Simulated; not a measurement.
# K on Ru(0001): change of the work function, part 4 of 4

How does one ordered layer of K (hcp site) change the work function of Ru(0001), and what dipole does each adsorbate carry?

Plane-wave DFT, PBE, built-in PAW.

So far, work function, upper face (eV): step 2 (the clean slab) 5.03; step 3 (the covered slab) 1.67; step 5 (the slab at 0.25 ML, atoms frozen) 1.68; step 6 (the substrate of the 0.25 ML cell alone) 5.05; step 7 (the adsorbate layer of the 0.25 ML cell alone) 2.44.

### Step 9. A changed input: efield.amplitude = 0.2 and efield.ramp_width = 0.04

This step: plane-wave DFT, PBE, built-in PAW.

System of this step: K/Ru(0001). The cell holds 17 atoms: 16 Ru and 1 K. Cell: a = 5.400 Å, b = 5.400 Å, c = 27.694 Å, α = 90.0°, β = 90.0°, γ = 60.0°. Vacuum lies along c.

A run with a changed input: it repeats the earlier run at 0.25 ML with efield.amplitude to 0.2 and efield.ramp_width from 0.06 to 0.04; its output block differs too.

input.yaml reads:

```yaml
crystal:
  lattice:
    - [5.4, 0.0, 0.0]
    - [2.7, 4.6765371804, 0.0]
    - [0.0, 0.0, 27.6936067313]
  atoms:
    - { symbol: Ru, position: [0.3333333333, 0.3333333333, 0.324984755] }
    - { symbol: Ru, position: [0.0, 0.0, 0.4022011329] }
    - { symbol: Ru, position: [0.3333333333, 0.3333333333, 0.4801696004] }
    - { symbol: Ru, position: [0.0, 0.0, 0.5552616944] }
    - { symbol: Ru, position: [0.3333333333, 0.8333333333, 0.324984755] }
    - { symbol: Ru, position: [0.0, 0.5, 0.4022011329] }
    - { symbol: Ru, position: [0.3333333333, 0.8333333333, 0.4801696004] }
    - { symbol: Ru, position: [0.0, 0.5, 0.5552616944] }
    - { symbol: Ru, position: [0.8333333333, 0.3333333333, 0.324984755] }
    - { symbol: Ru, position: [0.5, 0.0, 0.4022011329] }
    - { symbol: Ru, position: [0.8333333333, 0.3333333333, 0.4801696004] }
    - { symbol: Ru, position: [0.5, 0.0, 0.5552616944] }
    - { symbol: Ru, position: [0.8333333333, 0.8333333333, 0.324984755] }
    - { symbol: Ru, position: [0.5, 0.5, 0.4022011329] }
    - { symbol: Ru, position: [0.8333333333, 0.8333333333, 0.4801696004] }
    - { symbol: Ru, position: [0.5, 0.5, 0.5552616944] }
    - { symbol: K, position: [0.3333333333, 0.3333333333, 0.675015245] }
kpoints:
  mp_grid: { grid: [7, 7, 1] }
hamiltonian:
  xc: pbe
scf:
  occupations: { method: fermi_dirac, width: 0.1 }
  convergence: { dr2_threshold: 1.0e-08 }
efield:
  axis: 3
  dipole_correction: true
  ramp_position: 0.97
  ramp_width: 0.04
  amplitude: 0.2
relax:
  f_tol: 0.02
  max_steps: 60
  constraints: [{ sites: [0, 1, 4, 5, 8, 9, 12, 13] }]
output:
  bader: true
  dos: { projected: true, e_range: [-8, 4] }
  write_potential: true
  write_density: true
  volumetric_format: npy
```

The run is started by

```
dft run input.yaml --threads 4 --pin off --max-ram 6144MiB --backend cpu --events-out ev --progress --plain --runs-dir out
```

Numbers of over 12 decimals in the logs are rounded to 6 here.

Output:

```text
[...]
Crystal: 17 atoms, lattice volume = 699.355 Å³
Basis set: ecut = 420 eV, 13575 PW (Γ), exchange–correlation on 80×80×384 points (8 copies of the dense FFT grid, shifted against one another)
Bands: 159, of which v1, the nominal top of the filled ones, is band 133 counted from 1 (132 counted from 0)
Symmetry: 6 space group operations
[...]
k-points: 8 of 49 (time reversal used)
[...]
SCF iter   1: F=—  HF=-95601.346625 eV  |F-HF|=—  |Δ(HF+E_count)|=         —  Δρ=6.40e-2  dr2=4.63e1  ethr=3.10e-3  p=0.353 e·Å  D=9.12e-2 V/Å  ΔV_dip=-2.53 eV  dr2_dipole=7.21e-1  V_vac-E_F(+/−)=7.15/4.54 eV  ⟨swp⟩=8.8  Hψ=5543  notcnv=0  defer=1
[...]
SCF iter  19: F=-95589.783954 eV  HF=-95589.783954 eV  |F-HF|=1.59e-9  |Δ(HF+E_count)|=   1.11e-9  Δρ=3.93e-7  dr2=1.62e-9  ethr=3.77e-12  p=0.841 e·Å  D=2.18e-1 V/Å  ΔV_dip=-6.03 eV  dr2_dipole=3.06e-10  V_vac-E_F(+/−)=2.85/3.74 eV  ⟨swp⟩=12.1  Hψ=9438  notcnv=0
SCF 1 converged in 19 iterations: F = -95589.783954 eV  dr2 = 1.62e-9
[...]
relax step   1: F+E_penalty+E_count = -95589.78395402 eV  Δ(F+E_penalty+E_count) = +0.000e0 eV  max|allowed force component| = 5.100e-1 eV/Å  Δτ_max = 0.0000 Å  (19 SCF iters, accepted)
[...]
SCF iter  10: F=-95589.829461 eV  HF=-95589.829461 eV  |F-HF|=3.80e-9  |Δ(HF+E_count)|=   1.65e-8  Δρ=4.66e-7  dr2=3.36e-9  ethr=3.77e-12  p=0.851 e·Å  D=2.20e-1 V/Å  ΔV_dip=-6.10 eV  dr2_dipole=5.63e-12  V_vac-E_F(+/−)=2.78/3.74 eV  ⟨swp⟩=9.8  Hψ=8474  notcnv=0
SCF 2 converged in 10 iterations: F = -95589.829461 eV  dr2 = 3.36e-9
relax step   2: F+E_penalty+E_count = -95589.82946080 eV  Δ(F+E_penalty+E_count) = -4.551e-2 eV  max|allowed force component| = 4.473e-1 eV/Å  Δτ_max = 0.0818 Å  (10 SCF iters, accepted)
SCF iter   1: F=—  HF=-95589.900214 eV  |F-HF|=—  |Δ(HF+E_count)|=         —  Δρ=2.26e-3  dr2=2.95e-1  ethr=1.53e-3  p=0.851 e·Å  D=2.20e-1 V/Å  ΔV_dip=-6.10 eV  dr2_dipole=3.50e-2  V_vac-E_F(+/−)=2.80/3.75 eV  ⟨swp⟩=4.6  Hψ=2490  notcnv=0
[...]
SCF iter  10: F=-95589.894459 eV  HF=-95589.894459 eV  |F-HF|=2.02e-9  |Δ(HF+E_count)|=   1.94e-8  Δρ=4.05e-7  dr2=3.53e-9  ethr=3.77e-12  p=0.871 e·Å  D=2.25e-1 V/Å  ΔV_dip=-6.24 eV  dr2_dipole=9.36e-10  V_vac-E_F(+/−)=2.64/3.74 eV  ⟨swp⟩=10.4  Hψ=8797  notcnv=0
SCF 3 converged in 10 iterations: F = -95589.894459 eV  dr2 = 3.53e-9
[...]
relax step   3: F+E_penalty+E_count = -95589.89445923 eV  Δ(F+E_penalty+E_count) = -6.500e-2 eV  max|allowed force component| = 1.942e-1 eV/Å  Δτ_max = 0.1914 Å  (10 SCF iters, accepted)
[...]
relax step   4: F+E_penalty+E_count = -95589.90104555 eV  Δ(F+E_penalty+E_count) = -6.586e-3 eV  max|allowed force component| = 1.457e-1 eV/Å  Δτ_max = 0.1856 Å  (10 SCF iters, accepted)
SCF iter   1: F=—  HF=-95589.906541 eV  |F-HF|=—  |Δ(HF+E_count)|=         —  Δρ=9.63e-4  dr2=1.76e-2  ethr=6.49e-5  p=0.878 e·Å  D=2.27e-1 V/Å  ΔV_dip=-6.29 eV  dr2_dipole=4.16e-3  V_vac-E_F(+/−)=2.58/3.73 eV  ⟨swp⟩=4.0  Hψ=2766  notcnv=0
[...]
SCF iter   9: F=-95589.906575 eV  HF=-95589.906575 eV  |F-HF|=6.69e-10  |Δ(HF+E_count)|=   6.26e-9  Δρ=5.04e-7  dr2=6.42e-9  ethr=3.77e-12  p=0.877 e·Å  D=2.27e-1 V/Å  ΔV_dip=-6.29 eV  dr2_dipole=8.25e-11  V_vac-E_F(+/−)=2.59/3.74 eV  ⟨swp⟩=11.0  Hψ=9224  notcnv=0
SCF 5 converged in 9 iterations: F = -95589.906575 eV  dr2 = 6.42e-9
relax step   5: F+E_penalty+E_count = -95589.90657522 eV  Δ(F+E_penalty+E_count) = -5.530e-3 eV  max|allowed force component| = 1.716e-2 eV/Å  Δτ_max = 0.0791 Å  (9 SCF iters, accepted)
[...]
SCF converged after 9 iterations
Free energy (F): -95589.906575 eV
[...]
Internal energy: -95589.254951 eV  (E = F + TS)
E sigma→0 (E₀):  -95589.580763 eV
Entropy (-TS):   -0.651624 eV (-38.331 meV/atom)
Fermi energy:    5.562482 eV
Dipole field:    D = 0.227033 V/Å  (p = 0.877457 e·Å, saw-weighted, corrected)
Work function:   not extracted (applied field tilts the vacuum); planar V_es + V_field profile in the machine report
[...]
--- Forces (eV/Å), atoms counted from 1 ---
  atom   1  Ru     0.00000000     0.00000000     0.50862436
  atom   2  Ru    -0.00000000    -0.00000000    -0.43556122
  atom   3  Ru     0.00000000     0.00000000    -0.00605084
  atom   4  Ru     0.00000000     0.00000000    -0.01214743
  atom   5  Ru    -0.00558336     0.00322356     0.46711167
  atom   6  Ru     0.00802453    -0.00463296    -0.45644697
  atom   7  Ru     0.00258827    -0.00149434    -0.00965093
  atom   8  Ru    -0.00286459     0.00165387    -0.01716266
  atom   9  Ru     0.00000000    -0.00644711     0.46711167
  atom  10  Ru    -0.00000000     0.00926593    -0.45644697
  atom  11  Ru     0.00000000     0.00298868    -0.00965093
  atom  12  Ru     0.00000000    -0.00330774    -0.01716266
  atom  13  Ru     0.00558336     0.00322356     0.46711167
  atom  14  Ru    -0.00802453    -0.00463296    -0.45644697
  atom  15  Ru    -0.00258827    -0.00149434    -0.00965093
  atom  16  Ru     0.00286459     0.00165387    -0.01716266
  atom  17  K     -0.00000000     0.00000000    -0.00638969
  max |Σ_I F_I| component: 2.85e-5 eV/Å
--- Band table (eV; the first three rows and the last of 8) ---
  k-point 0: bands = [... 129 lower, 5.7281, 5.8870, 6.5210, 6.5210, 6.5490, 6.5557, 6.5557, 6.5921, ... 22 higher]
  k-point 1: bands = [... 129 lower, 5.6883, 5.7693, 6.0639, 6.2942, 6.2954, 6.3819, 6.4710, 6.5088, ... 22 higher]
  k-point 2: bands = [... 129 lower, 5.4281, 5.4600, 5.5947, 5.6037, 5.9501, 6.0246, 6.0328, 6.0750, ... 22 higher]
  k-point 7: bands = [... 129 lower, 5.0249, 5.1568, 5.1820, 5.2319, 5.3796, 5.3930, 5.7897, 6.0058, ... 22 higher]
--- Relaxed structure (5 steps of the walk, 5 accepted, 0 SCFs on fresh bases) ---
  F+E_penalty+E_count = -95589.90657522 eV   max|allowed force component| = 1.716e-2 eV/Å
  atoms:
    - { symbol: Ru, position: [0.333333, 0.333333, 0.324985] }
    - { symbol: Ru, position: [1.6326809185093863e-17, 1.632680918509386e-17, 0.402201] }
    - { symbol: Ru, position: [0.333333, 0.333333, 0.480375] }
    - { symbol: Ru, position: [1.6623746507849966e-17, 1.6567819800022992e-17, 0.556361] }
    - { symbol: Ru, position: [0.333333, 0.833333, 0.324985] }
    - { symbol: Ru, position: [5.551115123125783e-17, 0.5, 0.402201] }
    - { symbol: Ru, position: [0.332564, 0.833718, 0.480113] }
    - { symbol: Ru, position: [-0.00391881, 0.501959, 0.555493] }
    - { symbol: Ru, position: [0.833333, 0.333333, 0.324985] }
    - { symbol: Ru, position: [0.500000, 1.632680918509386e-17, 0.402201] }
    - { symbol: Ru, position: [0.833718, 0.332564, 0.480113] }
    - { symbol: Ru, position: [0.501959, -0.00391881, 0.555493] }
    - { symbol: Ru, position: [0.833333, 0.833333, 0.324985] }
    - { symbol: Ru, position: [0.500000, 0.5, 0.402201] }
    - { symbol: Ru, position: [0.833718, 0.833718, 0.480113] }
    - { symbol: Ru, position: [0.501959, 0.501959, 0.555493] }
    - { symbol: K, position: [0.333333, 0.333333, 0.661304] }
--- Bader charges: 17 sites ---
  site symbol  charge [e]  shift [e]
     0     Ru     -0.0588     0.0000
     1     Ru      0.0486     0.0000
     2     Ru      0.0455     0.0000
     3     Ru     -0.2006     0.0000
     4     Ru     -0.0591     0.0000
     5     Ru      0.0488     0.0000
     6     Ru      0.0502     0.0000
     7     Ru     -0.2045     0.0000
     8     Ru     -0.0591     0.0000
     9     Ru      0.0488     0.0000
    10     Ru      0.0502     0.0000
    11     Ru     -0.2045     0.0000
    12     Ru     -0.0591     0.0000
    13     Ru      0.0488     0.0000
    14     Ru      0.0502     0.0000
    15     Ru     -0.2045     0.0000
    16      K      0.6589     0.0000
  estimated error of the sums over rays = 6.8e-4 e
```

Run time: 2.9 min. Hardware: 4 threads of Arm Neoverse V2, shared host; peak memory 2.8 GiB.

Step by step:

```tsv
step	energy less that of the first step (eV)	largest force component (eV/Å)
1	0.0000	0.5100
2	-0.0455	0.4473
3	-0.1105	0.1942
4	-0.1171	0.1457
5	-0.1226	0.0172
```

The run keeps the 6 symmetry operations that it works with, so distortions that break them were not tested.

The atoms that moved most (Å):

```tsv
atom	dx	dy	dz	length
K17	0.000	0.000	-0.380	0.380
Ru4	0.000	0.000	0.030	0.030
Ru16	0.016	0.009	0.006	0.019
Ru8	-0.016	0.009	0.006	0.019
Ru12	0.000	-0.018	0.006	0.019
Ru3	0.000	0.000	0.006	0.006
```

Final coordinates:

```cif
data_structure
_symmetry_space_group_name_H-M 'P 1'
_symmetry_Int_Tables_number 1
_cell_length_a 5.4000
_cell_length_b 5.4000
_cell_length_c 27.6936
_cell_angle_alpha 90.000
_cell_angle_beta 90.000
_cell_angle_gamma 60.000
_cell_volume 699.35
loop_
_atom_site_label
_atom_site_type_symbol
_atom_site_fract_x
_atom_site_fract_y
_atom_site_fract_z
_atom_site_occupancy
Ru1 Ru 0.33333 0.33333 0.32498 1
Ru2 Ru 0.00000 0.00000 0.40220 1
Ru3 Ru 0.33333 0.33333 0.48037 1
Ru4 Ru 0.00000 0.00000 0.55636 1
Ru5 Ru 0.33333 0.83333 0.32498 1
Ru6 Ru 0.00000 0.50000 0.40220 1
Ru7 Ru 0.33256 0.83372 0.48011 1
Ru8 Ru 0.99608 0.50196 0.55549 1
Ru9 Ru 0.83333 0.33333 0.32498 1
Ru10 Ru 0.50000 0.00000 0.40220 1
Ru11 Ru 0.83372 0.33256 0.48011 1
Ru12 Ru 0.50196 0.99608 0.55549 1
Ru13 Ru 0.83333 0.83333 0.32498 1
Ru14 Ru 0.50000 0.50000 0.40220 1
Ru15 Ru 0.83372 0.83372 0.48011 1
Ru16 Ru 0.50196 0.50196 0.55549 1
K17 K 0.33333 0.33333 0.66130 1
```

Numbers from this step:

| Quantity | Value |
| --- | --- |
| energy at zero smearing | -95589.5808 eV |
| dipole along the normal | 0.8775 e·Å |

The density of states has structure finer than the step of the table below, so its rows give means over 0.25 eV, whole bins alone (the curve runs from -8 to 1.98 eV). Peaks (eV: height): -4.120: 47.2, -3.460: 39.2, -2.620: 41.9, -2.200: 54.3, -2.020: 38.8, 0.960: 47.0, 1.320: 42.2.

Density of states against energy, zero at the Fermi level; means over each step:

energy (eV), density of states (states/eV a cell) and a bar:
```
    -7.75        0.0 
    -7.50        0.3 
    -7.25        0.9 #
    -7.00        0.9 #
    -6.75        1.0 #
    -6.50        1.1 #
    -6.25        2.0 ##
    -6.00        7.0 ######
    -5.75       17.4 ################
    -5.50       18.2 #################
    -5.25       24.0 ######################
    -5.00       19.5 ##################
    -4.75       14.6 #############
    -4.50       25.8 ########################
    -4.25       22.3 ####################
    -4.00       19.2 ##################
    -3.75       16.9 ###############
    -3.50       18.0 #################
    -3.25       11.0 ##########
    -3.00       19.1 ##################
    -2.75       28.8 ##########################
    -2.50       21.2 ###################
    -2.25       29.6 ###########################
    -2.00       32.8 ##############################
    -1.75       29.2 ###########################
    -1.50       26.7 ########################
    -1.25       21.8 ####################
    -1.00       16.9 ###############
    -0.75       15.5 ##############
    -0.50       17.2 ################
    -0.25       21.3 ###################
     0.00       18.3 #################
     0.25       18.1 #################
     0.50       21.6 ####################
     0.75       17.3 ################
     1.00       30.9 ############################
     1.25       30.2 ############################
     1.50       26.2 ########################
     1.75       14.1 #############
```

Projected DOS per atom over height of the atomic layer and energy from the Fermi level. Layers: Ru4 Ru4 Ru4 Ru4 K from below.

Values in states/eV, 22 rows by 5 columns, each cell a mean:
```
0.77 0.85 0.88 0.84 0.14
1.43 1.99 2.05 1.39 0.67
1.57 1.38 1.30 1.43 0.75
1.34 1.05 1.02 1.38 0.65
1.53 0.90 0.87 1.37 0.28
1.48 0.87 0.86 1.33 0.22
1.30 0.71 0.70 1.10 0.36
1.85 1.43 1.34 1.82 0.18
2.34 1.51 1.52 2.32 0.17
1.69 1.24 1.30 1.92 0.04
1.62 1.66 1.60 1.75 0.06
0.94 1.05 1.05 0.94 0.02
1.05 1.06 1.02 1.01 0.01
1.22 1.53 1.41 1.22 0.00
1.41 1.29 1.20 1.35 0.01
0.85 1.47 1.54 0.99 0.01
0.57 1.78 1.91 0.73 0.01
0.21 0.90 1.06 0.31 0.00
0.03 0.13 0.13 0.04 0.00
0.02 0.09 0.10 0.03 0.00
0.01 0.06 0.07 0.02 0.00
0.00 0.00 0.00 0.00 0.00
```
Columns: height of the atomic layer (Å) from 9 to 18.3 (not evenly spaced); rows upwards: energy from the Fermi level (eV) from -7.96 to 1.95.

```tsv
quantity	this run	earlier run	difference
dipole along the normal (e·Å)	0.8775	0.4735	0.40
```

The applied field differs between the two, so the dipoles differ in any case.

### Step 10. A changed input: efield.ramp_width = 0.15 and efield.amplitude = 0.3

System of this step: Ru(0001). The cell holds 4 atoms: 4 Ru. Its edges and angles: a = 2.700 Å, b = 2.700 Å, c = 24.415 Å, α = 90.0°, β = 90.0°, γ = 60.0°. Vacuum lies along c.

Another changed input: it repeats the earlier run at 0 ML with efield.ramp_width from 0.06 to 0.15 and efield.amplitude to 0.3.

input.yaml reads:

```yaml
crystal:
  lattice:
    - [2.7, 0.0, 0.0]
    - [1.35, 2.3382685902, 0.0]
    - [0.0, 0.0, 24.4152]
  atoms:
    - { symbol: Ru, position: [0.6666666667, 0.6666666667, 0.3686228251] }
    - { symbol: Ru, position: [0.0, 0.0, 0.4562076084] }
    - { symbol: Ru, position: [0.6666666667, 0.6666666667, 0.5437923916] }
    - { symbol: Ru, position: [0.0, 0.0, 0.6313771749] }
kpoints:
  mp_grid: { grid: [13, 13, 1] }
hamiltonian:
  xc: pbe
scf:
  occupations: { method: fermi_dirac, width: 0.1 }
  convergence: { dr2_threshold: 1.0e-08 }
efield:
  axis: 3
  dipole_correction: true
  ramp_position: 0.97
  ramp_width: 0.15
  amplitude: 0.3
relax:
  f_tol: 0.02
  max_steps: 60
  constraints: [{ sites: [0, 1] }]
output:
  write_potential: true
  write_density: true
  volumetric_format: npy
```

Output:

```text
[...]
Crystal: 4 atoms, lattice volume = 154.141 Å³
Basis set: ecut = 420 eV, 3063 PW (Γ), exchange–correlation on 40×40×360 points (8 copies of the dense FFT grid, shifted against one another)
Bands: 39, of which v1, the nominal top of the filled ones, is band 32 counted from 1 (31 counted from 0)
Symmetry: 6 space group operations
k-points: 21 of 169 (time reversal used)
[...]
SCF iter   1: F=—  HF=-23515.297182 eV  |F-HF|=—  |Δ(HF+E_count)|=         —  Δρ=6.96e-2  dr2=1.07e1  ethr=3.10e-3  p=0.101 e·Å  D=1.19e-1 V/Å  ΔV_dip=-2.89 eV  dr2_dipole=1.71e-2  V_vac-E_F(+/−)=7.67/4.55 eV  ⟨swp⟩=7.9  Hψ=3642  notcnv=0
[...]
SCF iter  11: F=-23512.732306 eV  HF=-23512.732306 eV  |F-HF|=9.06e-10  |Δ(HF+E_count)|=   4.59e-9  Δρ=7.81e-7  dr2=2.11e-9  ethr=1.56e-11  p=0.105 e·Å  D=1.23e-1 V/Å  ΔV_dip=-3.01 eV  dr2_dipole=1.62e-11  V_vac-E_F(+/−)=6.82/3.81 eV  ⟨swp⟩=10.0  Hψ=5682  notcnv=0
SCF 1 converged in 11 iterations: F = -23512.732306 eV  dr2 = 2.11e-9
[...]
relax step   1: F+E_penalty+E_count = -23512.73230607 eV  Δ(F+E_penalty+E_count) = +0.000e0 eV  max|allowed force component| = 5.746e-1 eV/Å  Δτ_max = 0.0000 Å  (11 SCF iters, accepted)
[...]
SCF iter   9: F=-23512.744983 eV  HF=-23512.744983 eV  |F-HF|=9.87e-9  |Δ(HF+E_count)|=   6.47e-8  Δρ=1.07e-6  dr2=3.25e-9  ethr=1.56e-11  p=0.106 e·Å  D=1.24e-1 V/Å  ΔV_dip=-3.04 eV  dr2_dipole=3.34e-10  V_vac-E_F(+/−)=6.77/3.79 eV  ⟨swp⟩=11.4  Hψ=6566  notcnv=0
SCF 2 converged in 9 iterations: F = -23512.744983 eV  dr2 = 3.25e-9
relax step   2: F+E_penalty+E_count = -23512.74498341 eV  Δ(F+E_penalty+E_count) = -1.268e-2 eV  max|allowed force component| = 2.650e-1 eV/Å  Δτ_max = 0.0694 Å  (9 SCF iters, accepted)
SCF iter   1: F=—  HF=-23512.749578 eV  |F-HF|=—  |Δ(HF+E_count)|=         —  Δρ=2.35e-3  dr2=4.75e-2  ethr=6.19e-4  p=0.106 e·Å  D=1.24e-1 V/Å  ΔV_dip=-3.04 eV  dr2_dipole=1.27e-2  V_vac-E_F(+/−)=6.77/3.79 eV  ⟨swp⟩=2.5  Hψ=1346  notcnv=0
[...]
SCF iter   8: F=-23512.748357 eV  HF=-23512.748357 eV  |F-HF|=4.87e-9  |Δ(HF+E_count)|=   4.49e-8  Δρ=1.46e-6  dr2=7.96e-9  ethr=1.56e-11  p=0.106 e·Å  D=1.24e-1 V/Å  ΔV_dip=-3.03 eV  dr2_dipole=6.72e-10  V_vac-E_F(+/−)=6.78/3.79 eV  ⟨swp⟩=11.3  Hψ=6502  notcnv=0
SCF 3 converged in 8 iterations: F = -23512.748357 eV  dr2 = 7.96e-9
relax step   3: F+E_penalty+E_count = -23512.74835662 eV  Δ(F+E_penalty+E_count) = -3.373e-3 eV  max|allowed force component| = 1.630e-2 eV/Å  Δτ_max = 0.0313 Å  (8 SCF iters, accepted)
[...]
SCF converged after 8 iterations
Free energy (F): -23512.748357 eV
[...]
Internal energy: -23512.587321 eV  (E = F + TS)
E sigma→0 (E₀):  -23512.667839 eV
Entropy (-TS):   -0.161035 eV (-40.259 meV/atom)
Fermi energy:    4.882375 eV
Dipole field:    D = 0.124277 V/Å  (p = 0.105864 e·Å, saw-weighted, corrected)
Work function:   not extracted (applied field tilts the vacuum); planar V_es + V_field profile in the machine report
[...]
--- Forces (eV/Å), atoms counted from 1 ---
  atom   1  Ru     0.00000000     0.00000000     0.51570105
  atom   2  Ru    -0.00000000     0.00000000    -0.50057013
  atom   3  Ru    -0.00000000    -0.00000000    -0.01630276
  atom   4  Ru    -0.00000000    -0.00000000     0.00118515
  max |Σ_I F_I| component: 1.33e-5 eV/Å
--- Band table (eV; the first three rows and the last of 21) ---
  k-point 0: bands = [... 28 lower, 2.9044, 2.9044, 3.1080, 4.0662, 4.0662, 4.9632, 5.0415, 5.0415, ... 3 higher]
  k-point 1: bands = [... 28 lower, 2.9056, 3.0470, 3.1709, 3.9218, 4.0138, 4.5365, 4.8256, 4.9908, ... 3 higher]
  k-point 2: bands = [... 28 lower, 3.0437, 3.2223, 3.4619, 3.4906, 3.9373, 4.0647, 4.6014, 4.9001, ... 3 higher]
  k-point 20: bands = [... 28 lower, 2.9744, 3.6352, 4.2678, 5.4389, 5.4757, 5.6510, 6.0423, 6.2249, ... 3 higher]
--- Relaxed structure (3 steps of the walk, 3 accepted, 0 SCFs on fresh bases) ---
  F+E_penalty+E_count = -23512.74835662 eV   max|allowed force component| = 1.630e-2 eV/Å
  atoms:
    - { symbol: Ru, position: [0.666667, 0.666667, 0.3686228251] }
    - { symbol: Ru, position: [0.0, 0.0, 0.456208] }
    - { symbol: Ru, position: [0.666667, 0.666667, 0.544659] }
    - { symbol: Ru, position: [-1.5694939412596352e-18, 0, 0.629814] }
```

Elapsed: 9.2 s, on 4 threads; peak memory 0.51 GiB; 36 s of CPU time.

Step by step:

```tsv
step	energy less that of the first step (eV)	largest force component (eV/Å)
1	0.0000	0.5746
2	-0.0127	0.2650
3	-0.0161	0.0163
```

Forces are held to the 6 operations that the run works with; a distortion that breaks them can't arise in this run.

The atoms that moved most (Å):

```tsv
atom	dx	dy	dz	length
Ru4	0.000	0.000	-0.038	0.038
Ru3	0.000	0.000	0.021	0.021
```

The relaxed structure:

```cif
data_structure
_symmetry_space_group_name_H-M 'P 1'
_symmetry_Int_Tables_number 1
_cell_length_a 2.7000
_cell_length_b 2.7000
_cell_length_c 24.4152
_cell_angle_alpha 90.000
_cell_angle_beta 90.000
_cell_angle_gamma 60.000
_cell_volume 154.14
loop_
_atom_site_label
_atom_site_type_symbol
_atom_site_fract_x
_atom_site_fract_y
_atom_site_fract_z
_atom_site_occupancy
Ru1 Ru 0.66667 0.66667 0.36862 1
Ru2 Ru 0.00000 0.00000 0.45621 1
Ru3 Ru 0.66667 0.66667 0.54466 1
Ru4 Ru 0.00000 0.00000 0.62981 1
```

This step gave:

- energy at zero smearing: -23512.6678 eV
- dipole along the normal: 0.1059 e·Å

```tsv
quantity	this run	earlier run	difference
dipole along the normal (e·Å)	0.1059	0.001092	0.10
```

The applied field differs between the two, so the dipoles differ in any case.

### Step 11. Results

- work function of the clean face: 5.03 eV
- work function at 0.25 ML: 1.67 eV
- dipole per adsorbate at 0.25 ML, positive end outwards: 2.25 D
- step of the potential from the moved charge at 0.25 ML, upper less lower side, atoms held: -3.36 eV

K lowers the work function of Ru(0001) at the lowest coverage, by 3.36 eV: the adsorbate layer has its positive end outwards. One coverage alone was completed, so no trend follows. The slab has 4 layers, at the tabulated experimental lattice constant, one starting site was run, and quantum-size effects of a slab this thin can reach one or two tenths of an eV.

[Logs are printed without paths, hosts, clocks, repeated set-up lines and the standing remarks that a program may print on its own settings, such as how far it seeks lower states.]

[Hosts, paths, dates, database ids (printed as entryN), source tags and the programs' standing remarks are cut or masked in the printed files.]

[Maps of the electrostatic potential energy from the program leave out the sawtooth potential of an applied field or a dipole correction, so their vacuum need not be flat; planar profiles and work functions include it.]

[The density of states shown here was stored with 400 of the rows of the run's finer table, so its peaks can read low, often by over a quarter, or be missed, and its means over a window can be off by a tenth or more.]
